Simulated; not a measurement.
**PtC (model cell, started as layered BN type): from the cell to its phonons**

Wanted: phonon frequencies of PtC (model cell, started as layered BN type) and what follows from them.

Program: an electronic-structure code. Level of theory: DFT PBE, scalar-relativistic, plane waves, PAW. Results are calculated unless marked as measured.

Report form: the programs' logs are mostly left out.

The structure was built from a prototype and need not be the compound's stable phase.

## (1) Set-up

The structure is hexagonal, space group P6_3/mmc (No. 194). The conventional cell has a = 3.386 Å, b = 3.386 Å, c = 4.888 Å, α = 90.00°, β = 90.00°, γ = 120.00°. Nearest to Pt lie 3 C at 1.95 to 1.96 Å. Nearest to C lie 3 Pt at 1.95 to 1.96 Å. Farther neighbours are not listed.

## (2) Rough relaxation

A rough relaxation comes first, because large forces or stress need no tight tolerances yet.

input.yaml

```yaml
crystal:
  lattice:
    - [3.38616, 0.0, 0.0]
    - [-1.69308, 2.9325, 0.0]
    - [0.0, 0.0, 4.8875]
  atoms:
    - { symbol: Pt, position: [0.333333, 0.666667, 0.25] }
    - { symbol: Pt, position: [0.666667, 0.333333, 0.75] }
    - { symbol: C, position: [0.666667, 0.333333, 0.25] }
    - { symbol: C, position: [0.333333, 0.666667, 0.75] }
kpoints:
  mp_grid: { grid: [6, 6, 4] }
hamiltonian:
  xc: pbe
scf:
  occupations: { method: gaussian, width: 0.1 }
output:
  forces: true
  stress: true
  eigenvalues: true
relax:
  adjacent_minimum: "off"
  f_tol: 0.05
  max_steps: 80
  cell: { stress_tol: 0.5 }
```

The run is started by

```bash
$ dft run input.yaml --threads 4 --pin off --max-ram 7168MiB --backend cpu --events-out ev --progress --plain --runs-dir out
```

Run time: 3.3 s. Hardware: 4 threads of Intel Xeon Platinum 8259CL at 2.50GHz (Skylake/Cascade Lake), shared host; peak memory 0.41 GiB.

The steps of the relaxation:

```tsv
step	energy less that of the first step (eV)	largest force component (eV/Å)	pressure (GPa)	volume (Å³)
1	0.0000	0.0000	26.77	48.53
2	-0.3980	0.0000	0.77	54.14
3	-0.3982	0.0000	0.14	54.32
4*	-0.4117	0.0000	0.41	54.32
```

Relaxation steps marked * repeat the geometry before them on a plane-wave basis chosen anew for their cell, so energy and pressure can jump there.

Forces are held to the 24 operations that the run works with; a distortion that breaks them can't arise in this run.

```tsv
conventional cell, symmetrised	before	after	change
a (Å)	3.386	3.496	+3.2 %
b (Å)	3.386	3.496	+3.2 %
c (Å)	4.888	5.133	+5.0 %
volume (Å³/atom)	12.13	13.58	+11.9 %
```

This step gave:

* pressure: 0.4062 GPa
* volume per atom: 13.58 Å³
* gap on the k-mesh: 0 eV

In this step the volume went from 12.13 to 13.58 Å³/atom.

## (3) Relaxation, k-mesh 15×15×8

The cell and atoms are relaxed, since residual forces and stress would shift the frequencies.

input.yaml

```yaml
crystal:
  lattice:
    - [3.4957612556, 0.0, 0.0]
    - [-1.7478806278, 3.0274180529, 0.0]
    - [0.0, 0.0, 5.1325322649]
  atoms:
    - { symbol: Pt, position: [0.3333333333, 0.6666666667, 0.25] }
    - { symbol: Pt, position: [0.6666666667, 0.3333333333, 0.75] }
    - { symbol: C, position: [0.6666666667, 0.3333333333, 0.25] }
    - { symbol: C, position: [0.3333333333, 0.6666666667, 0.75] }
kpoints:
  mp_grid: { grid: [15, 15, 8] }
hamiltonian:
  xc: pbe
scf:
  occupations: { method: gaussian, width: 0.1 }
output:
  forces: true
  stress: true
  eigenvalues: true
relax:
  adjacent_minimum: "off"
  f_tol: 0.005
  max_steps: 80
  cell: { stress_tol: 0.05 }
```

It took 2.4 min on 4 threads; peak memory 0.63 GiB; 9.2 min of CPU time.

The steps of the relaxation (22 of 34):

```tsv
step	energy less that of the first step (eV)	largest force component (eV/Å)	pressure (GPa)	volume (Å³)
1	0.0000	0.0000	0.05	54.32
3	-0.0041	0.0000	8.98	54.62
4	-0.0385	0.0000	0.18	55.57
6	-0.0833	0.0000	1.22	57.45
7	-0.1223	0.0000	1.76	59.03
9	-0.1419	0.0000	-0.29	60.92
10	-0.1422	0.0000	-0.02	60.98
12	-0.2697	0.0000	1.41	62.53
14	-0.3517	0.0000	0.77	66.73
15	-0.3583	0.0000	-0.01	68.43
17	-0.4116	0.0000	0.45	70.33
18	-0.4219	0.0000	0.24	72.68
20	-0.4221	0.0000	0.11	74.70
21	-0.4219	0.0000	-0.01	74.79
23	-0.4391	0.0000	0.13	75.95
25	-0.4388	0.0000	0.02	78.41
26	-0.4382	0.0000	0.00	78.90
28	-0.4441	0.0000	0.02	80.20
29	-0.4428	0.0000	0.00	81.58
31*	-0.4461	0.0000	0.00	81.69
32	-0.4453	0.0000	0.00	82.82
34*	-0.4466	0.0000	0.00	83.70
```

Relaxation steps marked * repeat the geometry before them on a plane-wave basis chosen anew for their cell, so energy and pressure can jump there. Other such steps can lie between the rows shown. Relaxation steps 3, 20 were tried and not accepted.

Forces are held to the 24 operations that the run works with; a distortion that breaks them can't arise in this run.

```tsv
cell as run	before	after	change
a (Å)	3.496	3.351	-4.1 %
b (Å)	3.496	3.351	-4.1 %
c (Å)	5.133	8.608	+67.7 %
volume (Å³/atom)	13.58	20.92	+54.1 %
```

The relaxed structure:

```xyz
4
Lattice="3.3507 0.0000 0.0000 -1.6753 2.9018 0.0000 0.0000 0.0000 8.6081" Properties=species:S:1:pos:R:3 pbc="T T T"
Pt    0.0000    1.9345    2.1520
Pt    1.6753    0.9673    6.4561
C     1.6753    0.9673    2.1520
C     0.0000    1.9345    6.4561
```

Numbers from this step:

| Item | Value |
| --- | --- |
| pressure | -0.003676 GPa |
| volume per atom | 20.92 Å³ |

In this step the volume went from 13.58 to 20.92 Å³/atom.

## (4) Relaxation, k-mesh 15×15×6

The relaxation is repeated from its end, on the mesh and smearing that suit the cell and gap now reached.

input.yaml, the sections that differ from step 3:

```yaml
crystal:
  lattice:
    - [3.3506907283, 0.0, 0.0]
    - [-1.6753453642, 2.901783291, 0.0]
    - [0.0, 0.0, 8.6081190421]
  atoms:
    - { symbol: Pt, position: [0.3333333333, 0.6666666667, 0.25] }
    - { symbol: Pt, position: [0.6666666667, 0.3333333333, 0.75] }
    - { symbol: C, position: [0.6666666667, 0.3333333333, 0.25] }
    - { symbol: C, position: [0.3333333333, 0.6666666667, 0.75] }
kpoints:
  mp_grid: { grid: [15, 15, 6] }
# hamiltonian, scf, output, relax: as in step 3
```

Run time: 8.7 s. Hardware: 4 threads; peak memory 0.57 GiB.

Little changed from the start: no atom moved by 0.005 Å and no cell edge by 0.1 %.

Numbers from this step:

```yaml
pressure: -0.003056 GPa
```

In this step the volume went from 20.92 to 20.92 Å³/atom.

## (5) Tight relaxation

Phonons need a cell at rest on their own settings, so the relaxation is repeated with tight tolerances on forces and stress on the k mesh and occupations of the first response run.

input.yaml, as its differences from that of step 4:

```diff
@@ -15,3 +15,3 @@
 scf:
-  occupations: { method: gaussian, width: 0.1 }
+  occupations: { method: methfessel_paxton, width: 0.2 }
 output:
@@ -22,4 +22,4 @@
   adjacent_minimum: "off"
-  f_tol: 0.005
-  max_steps: 80
-  cell: { stress_tol: 0.05 }
+  f_tol: 0.001
+  max_steps: 60
+  cell: { stress_tol: 0.01 }
```

It took 53 s on 4 threads; peak memory 0.59 GiB.

Relaxation path:

```tsv
step	energy less that of the first step (eV)	largest force component (eV/Å)	pressure (GPa)	volume (Å³)
1	0.0000	0.0000	-0.03	83.70
2	0.0000	0.0000	0.00	83.74
3	0.0002	0.0000	0.05	84.02
4	0.0004	0.0000	0.05	84.28
5	0.0006	0.0000	0.01	84.44
6	0.0006	0.0000	0.00	84.45
7*	-0.0001	0.0000	0.01	84.45
8	0.0001	0.0000	0.01	84.70
9	0.0005	0.0000	0.00	85.19
10*	-0.0002	0.0000	0.00	85.19
11	0.0002	0.0000	0.00	85.66
12	0.0003	0.0000	0.00	85.77
13*	-0.0002	0.0000	0.00	85.77
```

Relaxation steps marked * repeat the geometry before them on a plane-wave basis chosen anew for their cell, so energy and pressure can jump there.

Forces are held to the 24 operations that the run works with; a distortion that breaks them can't arise in this run.

```tsv
conventional cell, symmetrised	before	after	change
a (Å)	3.351	3.350	-0.0 %
b (Å)	3.351	3.350	-0.0 %
c (Å)	8.608	8.825	+2.5 %
volume (Å³/atom)	20.92	21.44	+2.5 %
```

Final coordinates:

```xyz
4
Lattice="3.3498 0.0000 0.0000 -1.6749 2.9010 0.0000 0.0000 0.0000 8.8254" Properties=species:S:1:pos:R:3 pbc="T T T"
Pt    0.0000    1.9340    2.2063
Pt    1.6749    0.9670    6.6190
C     1.6749    0.9670    2.2063
C     0.0000    1.9340    6.6190
```

This step gave:

| Property | Result |
| --- | --- |
| pressure | 0.001788 GPa |
| volume per atom | 21.44 Å³ |

The forces vanish by symmetry and the pressure is 0.002 GPa, within the tolerances set. The cell now holds 21.44 Å³/atom.

## (6) Modes at Γ

The zone centre comes first: it holds the modes that light can see, as far as symmetry allows. No field response is asked, since the mesh shows no gap.

input.yaml, the sections that differ from step 5:

```yaml
crystal:
  lattice:
    - [3.3498336265, 0.0, 0.0]
    - [-1.6749168133, 2.901041019, 0.0]
    - [0.0, 0.0, 8.8253723278]
  atoms:
    - { symbol: Pt, position: [0.3333333333, 0.6666666667, 0.25] }
    - { symbol: Pt, position: [0.6666666667, 0.3333333333, 0.75] }
    - { symbol: C, position: [0.6666666667, 0.3333333333, 0.25] }
    - { symbol: C, position: [0.3333333333, 0.6666666667, 0.75] }
output:
  eigenvalues: true
phonons:
  method: dfpt
# kpoints, hamiltonian, scf: as in step 5
# relax: removed
```

Elapsed: 90 s, on 4 threads; peak memory 1.8 GiB.

This step gave:

```yaml
sum_rule_residual_before_enforcement: 2.76e-5 eV/Å²
point_group: 6/mmm
highest_optical_mode_at_the_zone_centre_no_lo_to_term: 731.4 cm⁻¹
lowest_optical_zone_centre_mode: -3.84 cm⁻¹
```

Patterns of degenerate modes are one choice out of their space. The modes at Γ (shares of kinetic energy by element, %):

```tsv
mode	frequency (cm⁻¹)	symmetry	Pt %	C %
1	-3.8	E2g	94	6
2	-3.8	E2g	94	6
3	0.0	acoustic	94	6
4	0.0	acoustic	94	6
5	0.0	acoustic	94	6
6	10.7	B1g	95	5
7	27.2	B1g	5	95
8	27.5	A2u	6	94
9	728.5	E2g	6	94
10	728.5	E2g	6	94
11	731.4	E1u	6	94
12	731.4	E1u	6	94
```

Displacements in mode 7 (27.2 cm⁻¹), the largest set to 1:
```
Pt1  0.00  0.00 -0.06
Pt2  0.00  0.00  0.06
C3   0.00  0.00  1.00
C4   0.00  0.00 -1.00
```

Displacements in mode 11 (731.4 cm⁻¹), the largest set to 1:
```
Pt1  0.00 -0.06  0.00
Pt2  0.00 -0.06  0.00
C3   0.00  1.00  0.00
C4   0.00  1.00  0.00
```

Before it was imposed, the acoustic sum rule was missed by 2.8e-5 eV/Å². Small misses are needed for a sound result but don't prove that mesh and cutoff are converged. The lowest optical mode is slightly imaginary, 3.8i cm⁻¹, too near zero to call.

## (7) The dispersion

The mesh has a single point along some directions, so zone-edge points there are not solved. Linear response on a 3×3×1 q mesh gives force constants as far as a supercell of that size would.

input.yaml, as its differences from that of step 6:

```diff
@@ -20 +20,9 @@
   method: dfpt
+  qmesh: [3, 3, 1]
+  temperatures: { t_max: 1000, t_step: 50 }
+  qpath:
+    path:
+      - [[0.0, 0.0, 0.0], [0.5, 0.0, 0.0], [0.33333333, 0.33333333, 0.0], [0.0, 0.0, 0.0], [0.0, 0.0, 0.5], [0.5, 0.0, 0.5], [0.33333333, 0.33333333, 0.5], [0.0, 0.0, 0.5]]
+      - [[0.5, 0.0, 0.5], [0.5, 0.0, 0.0]]
+      - [[0.33333333, 0.33333333, 0.5], [0.33333333, 0.33333333, 0.0]]
+    npoints: 10
```

Elapsed: 6.2 min, on 4 threads; peak memory 2.5 GiB.

Numbers from this step:

| Quantity | Value |
| --- | --- |
| sum-rule residual before enforcement | 2.31e-5 eV/Å² |
| lowest mode on the q mesh (acoustic modes at Γ apart) | -131.9 cm⁻¹ |
| highest frequency at a solved wavevector (no LO-TO term at Γ) | 731.4 cm⁻¹ |

Frequencies (cm⁻¹) solved at each irreducible wavevector; negative means imaginary. Frequencies by wavevector, by row:

```tsv
q in reciprocal lattice units	star	mode 1	mode 2	mode 3	mode 4	mode 10	mode 11	mode 12
0 0 0	1	-3.8	-3.8	0	0	728.5	731.4	731.4
0 0.3333 0	6	-28.1	-25.4	-19.3	-18.4	631.4	695.4	698
0.3333 0.3333 0	2	-131.9	-130.6	61.9	61.9	596.5	731.3	731.3
```

Symmetry leaves 3 wavevectors to solve. The lowest mode among them, the acoustic zeros apart, lies at q = (0.333, 0.333, 0) and is imaginary, 131.9i cm⁻¹, so the energy falls along it.

## (8) Another isotope

An isotope changes the mass and not the force constants, so no new electronic calculation is needed; the shifts show which modes move this element.

The same force constants with the mass of C changed from 12.011 to 13.003 u (phonopy, no LO-TO term). Both lists are sorted by frequency; levels can cross, so a row need not hold one and the same mode. Modes under 3 cm⁻¹ are left out. Isotope shifts, by row:

```tsv
q	rank	natural mass (cm⁻¹)	changed mass (cm⁻¹)
0 0 0	1	-3.84	-3.83
0 0 0	2	-3.84	-3.83
0 0 0	6	10.73	10.7
0 0 0	7	27.18	26.18
0 0 0	8	27.5	26.5
0 0 0	9	728.5	701.8
0 0 0	10	728.5	701.8
0 0 0	11	731.4	704.6
0 0 0	12	731.4	704.6
0 0.3333 0	1	-28.12	-27.95
0 0.3333 0	2	-25.42	-25.28
0 0.3333 0	3	-19.33	-19.27
0 0.3333 0	4	-18.38	-18.33
0 0.3333 0	5	123.9	119.7
0 0.3333 0	6	125.9	121.7
0 0.3333 0	7	135.6	135.5
0 0.3333 0	8	136.2	136.1
0 0.3333 0	9	631.3	608.5
0 0.3333 0	10	631.4	608.5
0 0.3333 0	11	695.4	668.8
0 0.3333 0	12	698	671.3
0.3333 0.3333 0	1	-131.9	-131.2
0.3333 0.3333 0	2	-130.6	-130
0.3333 0.3333 0	3	61.9	60.18
0.3333 0.3333 0	4	61.9	60.19
0.3333 0.3333 0	5	63.47	62.74
0.3333 0.3333 0	6	63.47	62.74
0.3333 0.3333 0	7	181	181
0.3333 0.3333 0	8	181	181
0.3333 0.3333 0	9	596.4	576.1
0.3333 0.3333 0	10	596.5	576.1
0.3333 0.3333 0	11	731.3	702.8
0.3333 0.3333 0	12	731.3	702.8
```

A mode of this element alone would shift by -3.89 %. The highest zone-centre frequency without the field goes from 731.4 to 704.6 cm⁻¹ (-3.7 %).

## (9) Outcome

| Property | Result |
| --- | --- |
| space group after relaxation (within 0.01 Å) | P6_3/mmc |
| volume per atom | 21.4 Å³ |
| electronic character | no gap on this mesh |
| highest optical mode at the zone centre (no LO-TO term) | 731 cm⁻¹ |
| lowest optical zone-centre mode | -3.8 cm⁻¹ |
| lowest mode on the q mesh (acoustic modes at Γ apart) | -132 cm⁻¹ |
| imaginary modes on the 3×3×1 q mesh | yes |

What this shows: Modes are clearly imaginary (beyond 10i cm⁻¹) at 2 of the 3 irreducible wavevectors, most at q = (0.333, 0.333, 0) (131.9i cm⁻¹), so this structure is not a minimum of the energy. The optical modes at Γ span -4 to 731 cm⁻¹ (negative means imaginary). The highest mode in this list at Γ, 731.4 cm⁻¹, is mostly motion of C (94 % of the kinetic energy). The q mesh is too sparse to interpolate, so only the solved wavevectors are given. With no gap, or one that is small against the smearing, the frequencies hang on the k mesh and the smearing, most of all near Kohn anomalies. An optical mode within 15 cm⁻¹ of zero is at the mercy of small errors in the force constants, and even its sign is uncertain. Spin-orbit coupling is left out, which can matter for the heavy elements here. The starting cell was built on a prototype and not taken from a measurement, so the phase need not exist. These are harmonic frequencies at zero temperature: anharmonic shifts, linewidths and thermal expansion are left out.

[Logs are printed without paths, hosts, clocks, repeated set-up lines and the standing remarks that a program may print on its own settings, such as how far it seeks lower states.]

[Hosts, paths, dates, database ids (printed as entryN), source tags and the programs' standing remarks are cut or masked in the printed files.]
